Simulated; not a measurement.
# Stack of Hf2CCl2 MXene under honeycomb MgO, unshifted in a perpendicular field, part 2 of 3

Wanted: the out-of-plane response of the stack of Hf2CCl2 MXene under honeycomb MgO, unshifted. A positive field points along +c.

Plane-wave DFT, PBE-D3(BJ), built-in PAW.

So far. Step 2 (Relaxing the slab): The lattice constant a goes from 3.294 to 3.348 Å.

## 3. Atoms held, field 0

A sawtooth potential applies the field, turning back in the middle of the vacuum. With the dipole correction the typed value is the field outside the slab. The induced dipole is small, so the SCF threshold is tight.

The cell differs from the one that the last finished run ended in (c 49.233 → 27.348 Å).

input.yaml reads:

```yaml
crystal:
  lattice:
    - [3.348179644, 0.0, 0.0]
    - [-1.674089822, 2.8996086282, 0.0]
    - [0.0, 0.0, 27.3479994264]
  atoms:
    - { symbol: Cl, position: [0.3333333333, 0.6666666667, 0.3290917138] }
    - { symbol: Hf, position: [0.6666666667, 0.3333333333, 0.3948750796] }
    - { symbol: C, position: [0.0, 0.0, 0.4379469955] }
    - { symbol: Hf, position: [0.3333333333, 0.6666666667, 0.481027925] }
    - { symbol: Cl, position: [0.6666666667, 0.3333333333, 0.546779233] }
    - { symbol: O, position: [0.6666666667, 0.3333333333, 0.6709082862] }
    - { symbol: Mg, position: [0.3333333333, 0.6666666667, 0.670627379] }
kpoints:
  mp_grid: { grid: [18, 18, 1] }
  band_path:
    path: [[0, 0, 0], [0.5, 0, 0], [0.33333333, 0.33333333, 0], [0, 0, 0]]
    npoints: 16
hamiltonian:
  xc: pbe
  dispersion: d3bj
scf:
  occupations: { method: fermi_dirac, width: 0.02585 }
  convergence: { dr2_threshold: 1.0e-10 }
efield:
  axis: 3
  dipole_correction: true
  ramp_position: 0.97
  ramp_width: 0.06
  amplitude: 0
output:
  dos: { projected: true, e_range: [-6, 5] }
  bader: true
  write_potential: true
  write_density: true
  volumetric_format: npy
  elf: true
```

Command:

```
dft run input.yaml --threads 2 --pin off --max-ram 3072MiB --backend cpu --events-out ev --progress --plain --runs-dir out
```

Numbers of over 12 decimals in the logs are rounded to 6 here.

Output:

```text
[...]
Crystal: 7 atoms, lattice volume = 265.506 Å³
Basis set: ecut = 420 eV, 5215 PW (Γ)
Bands: 52, of which v1, the nominal top of the filled ones, is band 43 counted from 1 (42 counted from 0)
Symmetry: 6 space group operations
[...]
k-points: 37 of 324 (time reversal used)
[...]
SCF iter   1: F=—  HF=-36354.698722 eV  |F-HF|=—  |Δ(HF+E_count)|=         —  Δρ=3.09e-3  dr2=1.22e-1  ethr=1.77e-3  p=0.005 e·Å  D=3.29e-3 V/Å  ΔV_dip=-0.09 eV  dr2_dipole=4.15e-4  V_vac-E_F(+/−)=4.19/4.28 eV  ⟨swp⟩=8.2  Hψ=8267  notcnv=0  defer=12
efield: sawtooth ramp at fractional position 0.9700 (set: `efield.ramp_position`, or a place that a band, a saddle search or an elastic batch's reference lends), width 0.0600; the density the first Hamiltonian is built on has a dipole p = 0.005 e·Å; the dipole correction subtracts the counter field D = 3.29e-3 V/Å, which shifts the + side's vacuum level by -0.09 eV against the − side's; the planar-averaged density in the ramp window peaks in size at 6.6e-6 e/Å³
[...]
SCF iter   2: F=—  HF=-36354.686830 eV  |F-HF|=—  |Δ(HF+E_count)|=   1.19e-2  Δρ=2.79e-3  dr2=3.45e-2  ethr=1.42e-4  p=0.007 e·Å  D=4.60e-3 V/Å  ΔV_dip=-0.13 eV  dr2_dipole=2.42e-4  V_vac-E_F(+/−)=3.54/3.67 eV  ⟨swp⟩=3.5  Hψ=3184  notcnv=0  defer=127
[...]
SCF iter  11: F=-36354.677835 eV  HF=-36354.677835 eV  |F-HF|=1.09e-10  |Δ(HF+E_count)|=  4.37e-10  Δρ=1.06e-7  dr2=2.59e-11  ethr=1.00e-12  p=0.000 e·Å  D=2.42e-4 V/Å  ΔV_dip=-0.01 eV  dr2_dipole=1.46e-13  V_vac-E_F(+/−)=3.78/3.78 eV  ⟨swp⟩=15.0  Hψ=7229  notcnv=0
SCF 1 converged in 11 iterations: F = -36354.677835 eV  dr2 = 2.59e-11
[...]
NSCF: frozen V_eff on 49 k-points
efield: sawtooth ramp at fractional position 0.9700 (kept from the solve that this one continues, or follows in the run), width 0.0600; the density the first Hamiltonian is built on has a dipole p = 0.000 e·Å; the dipole correction subtracts the counter field D = 2.42e-4 V/Å, which shifts the + side's vacuum level by -0.01 eV against the − side's; the planar-averaged density in the ramp window peaks in size at 2.4e-6 e/Å³
[...]
SCF converged after 11 iterations
Free energy (F): -36354.677835 eV
[...]
Internal energy: -36354.673915 eV  (E = F + TS)
E sigma→0 (E₀):  -36354.675875 eV
Entropy (-TS):   -0.003920 eV (-0.560 meV/atom)
Fermi energy:    3.266234 eV
Dipole field:    D = 0.000241 V/Å  (p = 0.000354 e·Å, saw-weighted, corrected)
Work function:   Φ+ = 3.7759 eV   Φ− = 3.7825 eV
Levels:          The Fermi level and band energies are counted from a zero that moves with the ramp; work functions are not
[...]
--- Band table (eV; the first three rows and the last of 37) ---
  k-point 0: bands = [... 39 lower, 0.6943, 1.1255, 1.1255, 3.3068, 3.3068, 3.7174, 4.9705, 5.3412, ... 5 higher]
  k-point 1: bands = [... 39 lower, 0.7150, 1.0409, 1.1181, 3.1841, 3.3824, 3.7469, 5.0642, 5.4343, ... 5 higher]
  k-point 2: bands = [... 39 lower, 0.7641, 0.8204, 1.0972, 2.8572, 3.5987, 3.8436, 5.1682, 5.5054, ... 5 higher]
  k-point 36: bands = [... 39 lower, -0.1642, -0.1210, 1.4962, 3.7064, 4.2174, 4.2280, 5.8982, 6.7676, ... 5 higher]
--- Bader charges: 7 sites ---
  site symbol  charge [e]  shift [e]
     0     Cl     -0.7034     0.0002
     1     Hf      1.8068     0.0009
     2      C     -2.2057     0.0021
     3     Hf      1.8042     0.0009
     4     Cl     -0.7169     0.0002
     5      O     -1.6814     0.0057
     6     Mg      1.6965     0.0057
  estimated error of the sums over rays = 6.6e-4 e
```

Run time: 58 s. Hardware: 2 threads of Intel Xeon Platinum 8375C at 2.90GHz (Ice Lake), shared host; peak memory 0.92 GiB; 1.9 min of CPU time.

In the SCF lines HF is the Harris–Foulkes energy and dr2 the Hartree energy of the density residual, in eV; the loop may stop once dr2 is under the threshold and the program's other checks hold. Hψ counts applications of the Hamiltonian.

Numbers from this step:

```yaml
energy_at_zero_smearing: -36354.6759 eV
work_function_upper_face: 3.776 eV
dipole_along_the_normal: 3.54e-4 e·Å
```

Running mean over a fixed 2.7 Å (it still follows the layers) of the planar mean; the ramp of the sawtooth is left out. Electron's electrostatic potential energy less the Fermi level against z:

```
z (Å)  electron's electrostatic potential energy less the Fermi level (eV)
  3.5                                                                 3.78
  4.0                                                                 3.78
  4.5                                                                 3.78
  5.0                                                                 3.78
  5.5                                                                 3.78
  6.0                                                                 3.76
  6.5                                                                 3.68
  7.0                                                                 3.22
  7.5                                                                 1.50
  8.0                                                               -0.835
  8.5                                                                -2.61
  9.0                                                                -4.70
  9.5                                                                -7.49
 10.0                                                                -9.24
 10.5                                                                -9.43
 11.0                                                                -9.84
 11.5                                                                -10.7
 12.0                                                                -11.0
 12.5                                                                -10.6
 13.0                                                                -9.77
 13.5                                                                -9.43
 14.0                                                                -9.18
 14.5                                                                -7.28
 15.0                                                                -4.53
 15.5                                                                -2.61
 16.0                                                               -0.977
 16.5                                                                0.571
 17.0                                                               -0.566
 17.5                                                                -2.80
 18.0                                                                -3.42
 18.5                                                                -3.46
 19.0                                                                -3.06
 19.5                                                                -1.20
 20.0                                                                 1.94
 20.5                                                                 3.37
 21.0                                                                 3.67
 21.5                                                                 3.75
 22.0                                                                 3.77
 22.5                                                                 3.77
 23.0                                                                 3.78
 23.5                                                                 3.78
 24.0                                                                 3.78
```

The density of states has structure finer than the step of the table below, so its rows give means over 0.2 eV, whole bins alone (the curve runs from -6 to 1.99 eV). Peaks (eV: height): -5.94: 12.3, -5.89: 9.79, -4.90: 10.9, -4.13: 12.0, -4.04: 12.1, -3.77: 12.2, -3.57: 9.09.

Density of states against energy, zero at the Fermi level; means over each step:

energy (eV), density of states (states/eV a cell) and a bar:
```
     -5.8        3.1 ###########
     -5.6        2.3 ########
     -5.4        2.9 ##########
     -5.2        4.2 ################
     -5.0        5.0 ###################
     -4.8        5.2 ####################
     -4.6        4.7 ##################
     -4.4        3.0 ###########
     -4.2        4.6 #################
     -4.0        7.0 ###########################
     -3.8        6.1 #######################
     -3.6        7.6 ##############################
     -3.4        4.4 #################
     -3.2        2.4 ########
     -3.0        1.3 ####
     -2.8        1.5 ####
     -2.6        2.5 #########
     -2.4        6.2 ########################
     -2.2        5.1 ###################
     -2.0        3.1 ###########
     -1.8        4.3 ################
     -1.6        0.9 ##
     -1.4        0.9 ##
     -1.2        1.1 ###
     -1.0        1.5 ####
     -0.8        1.0 ##
     -0.6        0.8 ##
     -0.4        0.5 
     -0.2        0.4 
      0.0        1.1 ###
      0.2        2.0 ######
      0.4        1.3 ###
      0.6        1.5 ####
      0.8        1.5 ####
      1.0        1.2 ###
      1.2        1.1 ###
      1.4        1.0 ##
      1.6        1.0 ##
      1.8        1.9 ######
```

Projected DOS per atom over height of the atomic layer and energy from the Fermi level. Layers: Cl Hf C Hf Cl MgO from below.

Ten even steps from '_' (0.00 states/eV) to '@' (2.54 states/eV), each cell a mean:
```
__::__::____
__..__..____
__..__..____
__::__::____
__::__::____
__::__::____
____________
__..__..____
__..__..____
__..__..____
__..__..__++
__..__..__##
__________**
__________::
....==..__..
__--@@--__==
..--##--..::
::..==..::__
**::--..++__
##..__..##__
==______==__
**..____**__
```
Columns: height of the atomic layer (Å) from 9 to 18.3 (not evenly spaced); rows upwards: energy from the Fermi level (eV) from -5.96 to 1.96.

Electronic bands along the path, in eV, zero at the Fermi level:

```
  point  band 40  band 41  band 42  band 43  band 44  band 45  band 46  band 47
      Γ    -2.57    -2.14    -2.14     0.04     0.04     0.45     1.70     2.08
halfway    -3.26    -2.26    -2.25    -1.50     0.98     1.33     1.98     2.54
      M    -3.21    -2.52    -2.37    -1.85     2.21     2.90     3.40     3.51
halfway    -3.52    -2.75    -1.83    -1.28     1.73     2.35     2.71     3.40
      K    -3.43    -3.39    -1.77     0.44     0.95     0.96     2.63     3.50
halfway    -3.38    -2.41    -2.17    -0.90    -0.05     1.92     2.65     2.67
      Γ    -2.57    -2.14    -2.14     0.04     0.04     0.45     1.70     2.08
```

ELF in the ca plane at fractional y = 0.333, with atoms of Hf and Cl and O within 0.2 Å of it. It is the smooth field of the valence electrons, not physical close to the nuclei.

Values, 5 rows by 16 columns, each cell a mean:
```
0.31 0.29 0.56 0.29 0.20 0.49 0.83 0.59 0.21 0.74 0.69 0.25 0.03 0.00 0.00 0.00
0.05 0.49 0.82 0.28 0.27 0.64 0.58 0.71 0.26 0.67 0.72 0.33 0.05 0.00 0.00 0.00
0.31 0.31 0.59 0.28 0.20 0.50 0.83 0.59 0.21 0.74 0.69 0.26 0.03 0.00 0.00 0.00
0.74 0.31 0.27 0.52 0.22 0.17 0.39 0.16 0.06 0.18 0.18 0.07 0.01 0.00 0.00 0.00
0.76 0.32 0.27 0.54 0.22 0.16 0.36 0.14 0.06 0.15 0.15 0.06 0.01 0.00 0.00 0.00
```
Columns run along c (16.0 Å, from fractional 0.32 to 0.90 of the cell), rows up along a (3.3 Å). Atoms in or near the plane, at fractional coordinates: Hf at (0.39, 0.67), Cl at (0.55, 0.67), O at (0.67, 0.67).

Electrostatic potential energy in the ca plane at fractional y = 0.333, with atoms of Hf and Cl and O within 0.2 Å of it. With pseudopotentials it is smooth inside the atoms' cores, unlike the true potential.

Ten even steps from '0' (-39 eV) to '9' (7 eV), each cell a mean:
```
99999999999999999875335788888886579999999899
99999999999999999851002689988840027999994249
99999999999999999740100489999720005999971018
99999999999999999850001589998830016999982028
99999999999999999863113788888863258999997679
99999999999999998887667888777888889999999999
99999999999999988888888887656789999999998889
99999999999999888888889887656789999999988889
99999999999999988888778888767888999999998889
```
Columns run along c (16.0 Å, from fractional 0.12 to 0.71 of the cell; values clipped at the 3rd and 97th percentile), rows up along a (3.3 Å). Atoms in or near the plane, at fractional coordinates: Hf at (0.39, 0.67), Cl at (0.55, 0.67), O at (0.67, 0.67).

Valence density in the ca plane at fractional y = 0.333, with atoms of Hf and Cl and O within 0.2 Å of it. It is the smooth field of the valence electrons, not physical close to the nuclei.

Ten steps, logarithmic in the rise over the least value, from '0' (0 e/Å³) to '9' (26 e/Å³), each cell a mean:
```
00000000000000011113443111111123321000012221
00000000000000000126886211101234442100124542
00000000000000000137997311001243243100136763
00000000000000000137997311101234343100135653
00000000000000001124664211111123332000013431
00000000000000111111222111111112211000001110
00000000000000122111111222222101000000000000
00000000000000122211111222232100000000000000
00000000000000112111111222221111110000001110
```
Columns run along c (16.0 Å, from fractional 0.12 to 0.71 of the cell), rows up along a (3.3 Å). Atoms in or near the plane, at fractional coordinates: Hf at (0.39, 0.67), Cl at (0.55, 0.67), O at (0.67, 0.67).

The work function of the upper face is 3.78 eV.

## 4. Single point, field 0.1 V/Å

Edit input.yaml of step 3 so:

```diff
@@ -29,6 +29,4 @@
   ramp_width: 0.06
-  amplitude: 0
+  amplitude: 0.1
 output:
-  dos: { projected: true, e_range: [-6, 5] }
-  bader: true
   write_potential: true
@@ -36,2 +34 @@
   volumetric_format: npy
-  elf: true
```

Output:

```text
[...]
Crystal: 7 atoms, lattice volume = 265.506 Å³
Basis set: ecut = 420 eV, 5215 PW (Γ)
Bands: 52, of which v1, the nominal top of the filled ones, is band 43 counted from 1 (42 counted from 0)
Symmetry: 6 space group operations
[...]
k-points: 37 of 324 (time reversal used)
[...]
k-point 0: bands = [... 39 lower, 0.8003, 1.2339, 1.2339, 3.2617, 3.2617, 3.6731, 5.0877, 5.3042, ... 5 higher]
  k-point 1: bands = [... 39 lower, 0.8205, 1.1491, 1.2265, 3.1390, 3.3373, 3.7025, 5.1840, 5.3899, ... 5 higher]
  k-point 2: bands = [... 39 lower, 0.8721, 0.9259, 1.2056, 2.8121, 3.5536, 3.7991, 5.1726, 5.5821, ... 5 higher]
  k-point 36: bands = [... 39 lower, -0.0581, -0.0127, 1.6038, 3.6610, 4.1683, 4.1867, 5.8529, 6.7224, ... 5 higher]
[key lines of the parts left out:]
SCF converged after 20 iterations
Free energy (F): -36354.680454 eV
Fermi energy:    3.221110 eV
Dipole field:    D = 0.035467 V/Å  (p = 0.052040 e·Å, saw-weighted, corrected)
```

Wall time 45 s (2 threads); peak memory 0.86 GiB.

The dipole is 0.0520 e·Å.

## 5. Single point, field -0.1 V/Å

Edit input.yaml of step 4 so:

```diff
@@ -29,3 +29,3 @@
   ramp_width: 0.06
-  amplitude: 0.1
+  amplitude: -0.1
 output:
```

Output:

```text
[...]
Crystal: 7 atoms, lattice volume = 265.506 Å³
Basis set: ecut = 420 eV, 5215 PW (Γ)
Bands: 52, of which v1, the nominal top of the filled ones, is band 43 counted from 1 (42 counted from 0)
Symmetry: 6 space group operations
[...]
k-points: 37 of 324 (time reversal used)
[...]
k-point 0: bands = [... 39 lower, 0.5866, 1.0151, 1.0151, 3.3518, 3.3518, 3.7610, 4.8364, 5.3820, ... 5 higher]
  k-point 1: bands = [... 39 lower, 0.6081, 0.9307, 1.0077, 3.2291, 3.4275, 3.7905, 4.9292, 5.4791, ... 5 higher]
  k-point 2: bands = [... 39 lower, 0.6537, 0.7136, 0.9868, 2.9022, 3.6438, 3.8875, 5.1108, 5.4634, ... 5 higher]
  k-point 36: bands = [... 39 lower, -0.2312, -0.1715, 1.3866, 3.7515, 4.2663, 4.2691, 5.9434, 6.8127, ... 5 higher]
[key lines of the parts left out:]
SCF converged after 19 iterations
Free energy (F): -36354.680382 eV
Fermi energy:    3.311218 eV
Dipole field:    D = -0.034952 V/Å  (p = -0.051284 e·Å, saw-weighted, corrected)
```

Elapsed: 44 s, on 2 threads; peak memory 0.89 GiB.

The dipole is -0.0513 e·Å.

## 6. Atoms held, field 0.2 V/Å

Edit input.yaml of step 5 so:

```diff
@@ -29,3 +29,3 @@
   ramp_width: 0.06
-  amplitude: -0.1
+  amplitude: 0.2
 output:
```

Output:

```text
[...]
Crystal: 7 atoms, lattice volume = 265.506 Å³
Basis set: ecut = 420 eV, 5215 PW (Γ)
Bands: 52, of which v1, the nominal top of the filled ones, is band 43 counted from 1 (42 counted from 0)
Symmetry: 6 space group operations
[...]
k-points: 37 of 324 (time reversal used)
[...]
k-point 0: bands = [... 39 lower, 0.9043, 1.3399, 1.3399, 3.2166, 3.2166, 3.6285, 5.1678, 5.2890, ... 5 higher]
  k-point 1: bands = [... 39 lower, 0.9243, 1.2551, 1.3325, 3.0939, 3.2923, 3.6578, 5.2821, 5.3503, ... 5 higher]
  k-point 2: bands = [... 39 lower, 0.9774, 1.0301, 1.3117, 2.7671, 3.5085, 3.7542, 5.1474, 5.6642, ... 5 higher]
  k-point 36: bands = [... 39 lower, 0.0477, 0.0933, 1.7090, 3.6156, 4.1193, 4.1456, 5.8074, 6.6772, ... 5 higher]
[key lines of the parts left out:]
SCF converged after 21 iterations
Free energy (F): -36354.688246 eV
Fermi energy:    3.176024 eV
Dipole field:    D = 0.070748 V/Å  (p = 0.103806 e·Å, saw-weighted, corrected)
```

The job ended after 47 s (2 threads; peak memory 0.88 GiB; 94 s of CPU time).

The dipole is 0.104 e·Å.

## 7. Single point, field -0.2 V/Å

Edit input.yaml of step 6 so:

```diff
@@ -29,3 +29,3 @@
   ramp_width: 0.06
-  amplitude: 0.2
+  amplitude: -0.2
 output:
```

Output:

```text
[...]
Crystal: 7 atoms, lattice volume = 265.506 Å³
Basis set: ecut = 420 eV, 5215 PW (Γ)
Bands: 52, of which v1, the nominal top of the filled ones, is band 43 counted from 1 (42 counted from 0)
Symmetry: 6 space group operations
[...]
k-points: 37 of 324 (time reversal used)
[...]
k-point 0: bands = [... 39 lower, 0.4776, 0.9028, 0.9028, 3.3966, 3.3966, 3.8035, 4.6878, 5.4226, ... 5 higher]
  k-point 1: bands = [... 39 lower, 0.5007, 0.8187, 0.8953, 3.2739, 3.4723, 3.8331, 4.7792, 5.5237, ... 5 higher]
  k-point 2: bands = [... 39 lower, 0.5413, 0.6061, 0.8744, 2.9470, 3.6886, 3.9303, 4.9960, 5.4587, ... 5 higher]
  k-point 36: bands = [... 39 lower, -0.3432, -0.1277, 1.2750, 3.7962, 4.3099, 4.3150, 5.9883, 6.8575, ... 5 higher]
[key lines of the parts left out:]
SCF converged after 17 iterations
Free energy (F): -36354.688091 eV
Fermi energy:    3.355896 eV
Dipole field:    D = -0.070131 V/Å  (p = -0.102902 e·Å, saw-weighted, corrected)
```

Wall time 46 s (2 threads); peak memory 0.9 GiB.

The dipole is -0.103 e·Å.

## 8. Single point, field 0.35 V/Å

Edit input.yaml of step 7 so:

```diff
@@ -29,4 +29,6 @@
   ramp_width: 0.06
-  amplitude: -0.2
+  amplitude: 0.35
 output:
+  dos: { projected: true, e_range: [-6, 5] }
+  bader: true
   write_potential: true
@@ -34 +36,2 @@
   volumetric_format: npy
+  elf: true
```

Output:

```text
[...]
Crystal: 7 atoms, lattice volume = 265.506 Å³
Basis set: ecut = 420 eV, 5215 PW (Γ)
Bands: 52, of which v1, the nominal top of the filled ones, is band 43 counted from 1 (42 counted from 0)
Symmetry: 6 space group operations
[...]
k-points: 37 of 324 (time reversal used)
[...]
k-point 36: bands = [... 39 lower, 0.2019, 0.2476, 1.8618, 3.5477, 4.0463, 4.0844, 5.7396, 6.6097, ... 5 higher]
--- Bader charges: 7 sites ---
  site symbol  charge [e]  shift [e]
     0     Cl     -0.7147     0.0002
     1     Hf      1.7987     0.0009
     2      C     -2.2055     0.0021
     3     Hf      1.8113     0.0009
     4     Cl     -0.7099     0.0002
     5      O     -1.6769     0.0057
     6     Mg      1.6969     0.0057
  estimated error of the sums over rays = 6.5e-4 e
[key lines of the parts left out:]
SCF converged after 21 iterations
Free energy (F): -36354.709654 eV
Fermi energy:    3.108885 eV
Dipole field:    D = 0.123830 V/Å  (p = 0.181693 e·Å, saw-weighted, corrected)
```

It took 82 s on 2 threads; peak memory 0.89 GiB; 2.7 min of CPU time.

The dipole is 0.182 e·Å.

(Part 2 of 3 ends here.)

[Logs are printed without paths, hosts, clocks, repeated set-up lines and the standing remarks that a program may print on its own settings, such as how far it seeks lower states.]

[Hosts, paths, dates, database ids (printed as entryN), source tags and the programs' standing remarks are cut or masked in the printed files.]

[Maps of the electrostatic potential energy from the program leave out the sawtooth potential of an applied field or a dipole correction, so their vacuum need not be flat; planar profiles and work functions include it.]
